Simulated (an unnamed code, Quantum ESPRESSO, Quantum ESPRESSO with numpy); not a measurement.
# Quantum ESPRESSO and the unnamed code on the carriers of NaMgBr3 (invented, perovskite type), part 3 of 5

Wanted: the same band-edge quantities of NaMgBr3 (invented, perovskite type) from two programs at one cell.

Quantum ESPRESSO 7.5 and the unnamed code; DFT PBE, scalar-relativistic, plane waves, GBRV ultrasoft pseudopotentials (the session's first sound run).

So far. Step 2 (Ground state, Quantum ESPRESSO): At this level the gap is 2.74 eV on the k-mesh of the self-consistent run, which can miss the band edges.

## Step 4: Effective masses, Quantum ESPRESSO

The curvature is taken from levels at small steps around each extremum, in 13 directions and at two step lengths.

File bands.in:

```
&control
  verbosity = 'high'
   calculation = 'bands'
   prefix = 'x'
   outdir = './tmp'
   pseudo_dir = './pseudo'
/
&system
  nbnd = 31
   ibrav = 0
   nat = 5
   ntyp = 3
   ecutwfc = 45.0
   ecutrho = 270.0
   occupations = 'fixed'
/
&electrons
  diago_full_acc = .true.
  diago_thr_init = 1.0d-9
   conv_thr = 1.0d-12
   mixing_beta = 0.7
   electron_maxstep = 100
/
ATOMIC_SPECIES
 Na     22.9898  Na.upf
 Mg     24.3050  Mg.upf
 Br     79.9040  Br.upf
CELL_PARAMETERS angstrom
     5.311130899    0.000000000    0.000000000
     0.000000000    5.311130899    0.000000000
     0.000000000    0.000000000    5.311130899
ATOMIC_POSITIONS crystal
 Na     0.000000000   0.000000000   0.000000000
 Mg     0.500000000   0.500000000   0.500000000
 Br     0.500000000   0.500000000   0.000000000
 Br     0.500000000   0.000000000   0.500000000
 Br     0.000000000   0.500000000   0.500000000
K_POINTS crystal
 159
   0.000000000  0.000000000  0.000000000 1
   0.006762342  0.000000000  0.000000000 1
   0.000000000  0.006762342  0.000000000 1
   0.000000000  0.000000000  0.006762342 1
   0.004781698  0.004781698  0.000000000 1
   0.004781698 -0.004781698  0.000000000 1
   0.004781698  0.000000000  0.004781698 1
   0.004781698  0.000000000 -0.004781698 1
      [... 151 more points cut here ...]
```

The run is started by

```console
$ OMP_NUM_THREADS=1 mpirun -n 4 pw.x -nk 4 -in bands.in > bands.out
```

Log:

```text
[banner, memory and clock lines left out]
Program PWSCF v.7.5

     Atomic positions and unit cell read from directory:
     ./tmp/x.save/

     Message from routine setup:
     using ibrav=0 with symmetry is DISCOURAGED, use correct ibrav instead

     G-vector sticks info

     bravais-lattice index     =            0
     lattice parameter (alat)  =      10.0366  a.u.
     unit-cell volume          =    1011.0150 (a.u.)^3
     number of atoms/cell      =            5
     number of atomic types    =            3
     number of electrons       =        40.00
     number of Kohn-Sham states=           31
     kinetic-energy cutoff     =      45.0000  Ry
     charge density cutoff     =     270.0000  Ry
     Exchange-correlation=  SLA  PW   PBX  PBC
                           (   1   4   3   4   0   0   0)

     celldm(1)=  10.036583  celldm(2)=   0.000000  celldm(3)=   0.000000
     celldm(4)=   0.000000  celldm(5)=   0.000000  celldm(6)=   0.000000

     crystal axes: (cart. coord. in units of alat)
               a(1) = (   1.000000   0.000000   0.000000 )
               a(2) = (   0.000000   1.000000   0.000000 )
               a(3) = (   0.000000   0.000000   1.000000 )

     reciprocal axes: (cart. coord. in units 2 pi/alat)
               b(1) = (  1.000000  0.000000  0.000000 )
               b(2) = (  0.000000  1.000000  0.000000 )
               b(3) = (  0.000000  0.000000  1.000000 )

     PseudoPot. # 1 for Na read from file:
     ./pseudo/Na.upf
     Pseudo is Ultrasoft, Zval =  9.0
     Using radial grid of  819 points,  5 beta functions with:
                l(1) =   0
                l(2) =   0
                l(3) =   1
                l(4) =   1
                l(5) =   2
     Q(r) pseudized with  8 coefficients,  rinner =    1.250   1.250   1.250
                                                       1.250   1.250

     PseudoPot. # 2 for Mg read from file:
     ./pseudo/Mg.upf
     Pseudo is Ultrasoft, Zval = 10.0
     Using radial grid of  821 points,  7 beta functions with:
                l(1) =   0
                l(2) =   0
                l(3) =   0
                l(4) =   1
                l(5) =   1
                l(6) =   2
                l(7) =   2
     Q(r) pseudized with  8 coefficients,  rinner =    1.200   1.200   1.200
                                                       1.200   1.200

     PseudoPot. # 3 for Br read from file:
     ./pseudo/Br.upf
     Pseudo is Ultrasoft + core correction, Zval =  7.0
     Using radial grid of  879 points,  6 beta functions with:
                l(1) =   0
                l(2) =   0
                l(3) =   1
                l(4) =   1
                l(5) =   2
                l(6) =   2
     Q(r) pseudized with  8 coefficients,  rinner =    1.100   1.100   1.100
                                                       1.100   1.100

     atomic species   valence    mass     pseudopotential
     Na                9.00    22.98980     Na( 1.00)
     Mg               10.00    24.30500     Mg( 1.00)
     Br                7.00    79.90400     Br( 1.00)

     48 Sym. Ops., with inversion, found

   Cartesian axes

     site n.     atom                  positions (alat units)
         1        Na     tau(   1) = (   0.0000000   0.0000000   0.0000000  )
         2        Mg     tau(   2) = (   0.5000000   0.5000000   0.5000000  )
         3        Br     tau(   3) = (   0.5000000   0.5000000   0.0000000  )
         4        Br     tau(   4) = (   0.5000000   0.0000000   0.5000000  )
         5        Br     tau(   5) = (   0.0000000   0.5000000   0.5000000  )

   Crystallographic axes

     site n.     atom                  positions (cryst. coord.)
         1        Na     tau(   1) = (  0.0000000  0.0000000  0.0000000  )
         2        Mg     tau(   2) = (  0.5000000  0.5000000  0.5000000  )
         3        Br     tau(   3) = (  0.5000000  0.5000000  0.0000000  )
         4        Br     tau(   4) = (  0.5000000  0.0000000  0.5000000  )
         5        Br     tau(   5) = (  0.0000000  0.5000000  0.5000000  )

     number of k points=   159
                       cart. coord. in units 2pi/alat
        k(    1) = (   0.0000000   0.0000000   0.0000000), wk =   0.0125786
        k(    2) = (   0.0067623   0.0000000   0.0000000), wk =   0.0125786
        k(    3) = (   0.0000000   0.0067623   0.0000000), wk =   0.0125786
        k(    4) = (   0.0000000   0.0000000   0.0067623), wk =   0.0125786
        k(    5) = (   0.0047817   0.0047817   0.0000000), wk =   0.0125786
        k(    6) = (   0.0047817  -0.0047817   0.0000000), wk =   0.0125786
        [...]

                       cryst. coord.
        k(    1) = (   0.0000000   0.0000000   0.0000000), wk =   0.0125786
        k(    2) = (   0.0067623   0.0000000   0.0000000), wk =   0.0125786
        k(    3) = (   0.0000000   0.0067623   0.0000000), wk =   0.0125786
        k(    4) = (   0.0000000   0.0000000   0.0067623), wk =   0.0125786
        k(    5) = (   0.0047817   0.0047817   0.0000000), wk =   0.0125786
        k(    6) = (   0.0047817  -0.0047817   0.0000000), wk =   0.0125786
        [...]

     Dense  grid:    75445 G-vectors     FFT dimensions: (  54,  54,  54)

     Smooth grid:    41347 G-vectors     FFT dimensions: (  45,  45,  45)

     The potential is recalculated from file :
     ./tmp/x.save/charge-density

     Starting wfcs are   22 randomized atomic wfcs +    9 random wfcs

     Band Structure Calculation
     Davidson diagonalization with overlap

     Computing kpt #:     1  of    40 on this pool

     Computing kpt #:     2  of    40 on this pool

     Computing kpt #:     3  of    40 on this pool

     Computing kpt #:     4  of    40 on this pool

     Computing kpt #:     5  of    40 on this pool

     Computing kpt #:     6  of    40 on this pool
     c_bands:  1 eigenvalues not converged

     Computing kpt #:     7  of    40 on this pool

     Computing kpt #:     8  of    40 on this pool
     c_bands:  1 eigenvalues not converged

     Computing kpt #:     9  of    40 on this pool
     c_bands:  1 eigenvalues not converged

     Computing kpt #:    10  of    40 on this pool
     c_bands:  1 eigenvalues not converged

     Computing kpt #:    11  of    40 on this pool

     Computing kpt #:    12  of    40 on this pool

     Computing kpt #:    13  of    40 on this pool

     Computing kpt #:    14  of    40 on this pool

     Computing kpt #:    15  of    40 on this pool

     Computing kpt #:    16  of    40 on this pool

[...]
c_bands:  1 eigenvalues not converged

[...]
c_bands:  1 eigenvalues not converged

[...]
c_bands:  1 eigenvalues not converged

[...]
Computing kpt #:    33  of    40 on this pool

     Computing kpt #:    34  of    40 on this pool

     Computing kpt #:    35  of    40 on this pool

     Computing kpt #:    36  of    40 on this pool

     Computing kpt #:    37  of    40 on this pool

     Computing kpt #:    38  of    40 on this pool

     Computing kpt #:    39  of    40 on this pool

     Computing kpt #:    40  of    40 on this pool

     ethr =  1.00E-09,  avg # of iterations = 67.9

     End of band structure calculation

          k = 0.0000 0.0000 0.0000 (  5137 PWs)   bands (ev):

   -73.1657 -49.7445 -39.9291 -39.9291 -39.9291 -21.6438 -21.6438 -21.6438
   -11.9337 -11.1797 -11.1797  -1.2288  -1.2288  -1.2288   1.0765   1.0765
     1.0765   1.3437   1.3437   1.3437   4.6162   5.0798   8.9198   8.9198
     8.9198   8.9254   8.9254  11.3746  11.3746  11.3746  13.5030

          k = 0.0068 0.0000 0.0000 (  5137 PWs)   bands (ev):

   -73.1657 -49.7445 -39.9291 -39.9291 -39.9291 -21.6438 -21.6438 -21.6438
   -11.9336 -11.1798 -11.1797  -1.2287  -1.2287  -1.2287   1.0763   1.0763
     1.0764   1.3430   1.3436   1.3436   4.6172   5.0803   8.9199   8.9202
     8.9202   8.9253   8.9260  11.3741  11.3742  11.3742  13.5017

          k = 0.0000 0.0068 0.0000 (  5137 PWs)   bands (ev):

   -73.1657 -49.7445 -39.9291 -39.9291 -39.9291 -21.6438 -21.6438 -21.6438
   -11.9336 -11.1798 -11.1797  -1.2287  -1.2287  -1.2287   1.0763   1.0763
     1.0764   1.3430   1.3436   1.3436   4.6172   5.0803   8.9199   8.9202
     8.9202   8.9253   8.9260  11.3741  11.3742  11.3742  13.5017

          k = 0.0000 0.0000 0.0068 (  5137 PWs)   bands (ev):

   -73.1657 -49.7445 -39.9291 -39.9291 -39.9291 -21.6438 -21.6438 -21.6438
   -11.9336 -11.1798 -11.1797  -1.2287  -1.2287  -1.2287   1.0763   1.0763
     1.0764   1.3430   1.3436   1.3436   4.6172   5.0803   8.9199   8.9202
     8.9202   8.9253   8.9260  11.3741  11.3742  11.3742  13.5017

     [... levels at further points cut ...]
          k = 0.0146-0.0146-0.0146 (  5155 PWs)   bands (ev):

   -73.1657 -49.7445 -39.9291 -39.9291 -39.9291 -21.6438 -21.6438 -21.6438
   -11.9327 -11.1802 -11.1802  -1.2317  -1.2253  -1.2253   1.0734   1.0734
     1.0779   1.3323   1.3428   1.3428   4.6292   5.0870   8.9219   8.9253
     8.9253   8.9295   8.9295  11.3541  11.3763  11.3763  13.4966

     XML data file, pseudopotentials, collected wavefunctions
```

Hardware: 4 MPI ranks of Intel Xeon Platinum 8488C (Sapphire Rapids), shared host.

This step gave:

```
gap                             : 2.744 eV
least direct gap at the extrema : 3.272 eV
```

Principal masses from central differences at 0.008 and 0.03 1/Å; none where several bands meet, where no mass tensor could be fitted or where the gap at the point is too small for a parabola; 0.04 and 0.08 1/Å away from Γ, extrapolated to zero step, since the plane-wave count jumps with k. Band extrema:

```tsv
band	point	k1	k2	k3	valleys in the zone	degeneracy	E - E_VBM (eV)	direct gap there (eV)	m1 (m_e)	m2 (m_e)	m3 (m_e)	DOS mass of one valley (m_e)	conductivity mass (m_e)	non-parabolicity (1/eV)
conduction	Γ	0	0	0	1	1	2.744	3.272	0.264	0.264	0.264	0.264	0.264	-
valence	R	0.5	0.5	0.5	1	3	0	3.886	-	-	-	-	-	-
valence	Γ	0	0	0	1	3	-0.5283	3.272	-	-	-	-	-	-
```

Cartesian directions of the cell. Directional masses, by row:

```tsv
band	point	branch from the edge	offset from the edge (eV)	m along 100 (m_e)	m along 010 (m_e)	m along 001 (m_e)	m along 110 (m_e)	m along 101 (m_e)	m along 011 (m_e)	m along 111 (m_e)
conduction	Γ	1	0	0.264	0.264	0.264	0.264	0.264	0.264	0.264
valence	R	1	0	45.3	45.3	45.3	2.29	2.29	2.29	1.74
valence	R	2	0	0.723	0.723	0.723	1.03	1.03	1.03	0.903
valence	R	3	0	0.723	0.723	0.723	0.723	0.723	0.723	0.903
valence	Γ	1	0	1.92	1.92	1.92	7.38	7.38	7.38	3.85
valence	Γ	2	0	1.92	1.92	1.92	1.91	1.91	1.91	3.85
valence	Γ	3	0	0.353	0.353	0.353	0.31	0.31	0.31	0.298
```

The refined gap is 2.744 eV, within a few meV of the value on the ground-state mesh. The valence top is threefold here, which spin–orbit coupling would split.

## Step 5: Transport from the interpolated bands, Quantum ESPRESSO

Boltzmann transport with one relaxation time: doping only moves the chemical potential, and τ drops out of the Seebeck and Hall coefficients.

This step: DFT PBE, scalar-relativistic, plane waves, GBRV ultrasoft pseudopotentials (Quantum ESPRESSO with numpy post-processing).

This step gave:

```yaml
hole_density_of_states_mass_at_300_k: 6.43 m_e, all valleys
electron_density_of_states_mass_at_300_k: 0.264 m_e, all valleys; rough where light
gap_used: 2.744 eV
```

Mean of the diagonal. Table of Seebeck coefficient by n-type doping:

```tsv
n-type doping (cm^-3)	300 K (μV/K)	600 K (μV/K)	900 K (μV/K)
1.0e17	-518	-612	-670
1.0e18	-322	-415	-472
3.0e18	-233	-322	-378
1.0e19	-144	-224	-278
3.0e19	-81.1	-144	-193
1.0e20	-39.2	-78.9	-118
3.0e20	-27.9	-54.9	-81.9
1.0e21	-18.6	-36.4	-53.8
```

Mean of the diagonal. The Seebeck coefficient by p-type doping:

```tsv
p-type doping (cm^-3)	300 K (μV/K)	600 K (μV/K)	900 K (μV/K)
1.0e17	903	967	1005
1.0e18	704	769	807
3.0e18	610	674	712
1.0e19	506	570	608
3.0e19	412	476	514
1.0e20	308	372	410
3.0e20	215	278	316
1.0e21	118	177	214
```

Settings: bands on 10×10×10 points, 416 star functions (5 a point), sums on 70×70×70; no shift of the gap.

## Step 6: Deformation potentials, Quantum ESPRESSO

Levels of different cells share no zero. Differences between bands need none; single edges are taken against the potential at the nuclei and a deep semicore band.

This step gave:

* bulk modulus: 25.9 GPa
* conduction volume potential: -1.541 eV, from the deepest semicore band
* valence volume potential: 2.342 eV, from the deepest semicore band
* C11: 46.7 GPa
* C12: 15.6 GPa
* C44: 11.6 GPa
* effective acoustic potentials: 1.54 eV, electrons, as the scattering model takes them: the volume part, with a shear part where a uniaxial potential or b and d were obtained; below cubic symmetry the r.m.s. over the strain directions that were run, each counted once
* volume deformation potential of the gap: -3.883 eV, dE_gap/dlnV
* pressure coefficient of the gap: 149.7 meV/GPa

Central differences at +-0.01; hydro per unit volume strain; trig: xy = yz = xz; mean over a degenerate set; potential at the nuclei: smooth potential under a Gaussian of 0.2 Å, mean over atoms; neither reference gives absolute potentials. Deformation, by row:

```tsv
strain	band	point	kx (Å⁻¹)	ky (Å⁻¹)	kz (Å⁻¹)	dE/d(strain), from the electrostatic potential at the nuclei (eV)	the same from the deepest semicore band (eV)	lowest branch less the mean (eV)	highest branch less the mean (eV)
hydro	conduction	Γ	0	0	0	-3.914	-1.541	-	-
hydro	valence	R	-0.592	-0.592	-0.592	-0.031	2.342	0	0
zz	conduction	Γ	0	0	0	-3.935	-1.563	-	-
zz	valence	R	-0.592	-0.592	-0.592	-0.027	2.344	-0.833	1.666
trig	conduction	Γ	0	0	0	0.004	0.006	-	-
trig	valence	R	-0.592	-0.592	-0.592	-0.002	0	-1.124	0.562
```

One per cent more volume, by uniform scaling, moves the gap of 2.74 eV by -39 meV.

(Part 3 of 5 ends here.)

[Launcher and loader lines and one remark on files are left out of these logs.]

[Logs are printed without paths, hosts, clocks, repeated set-up lines and the standing remarks that a program may print on its own settings, such as how far it seeks lower states.]

[Hosts, paths, dates, database ids (printed as entryN), source tags and the programs' standing remarks are cut or masked in the printed files.]
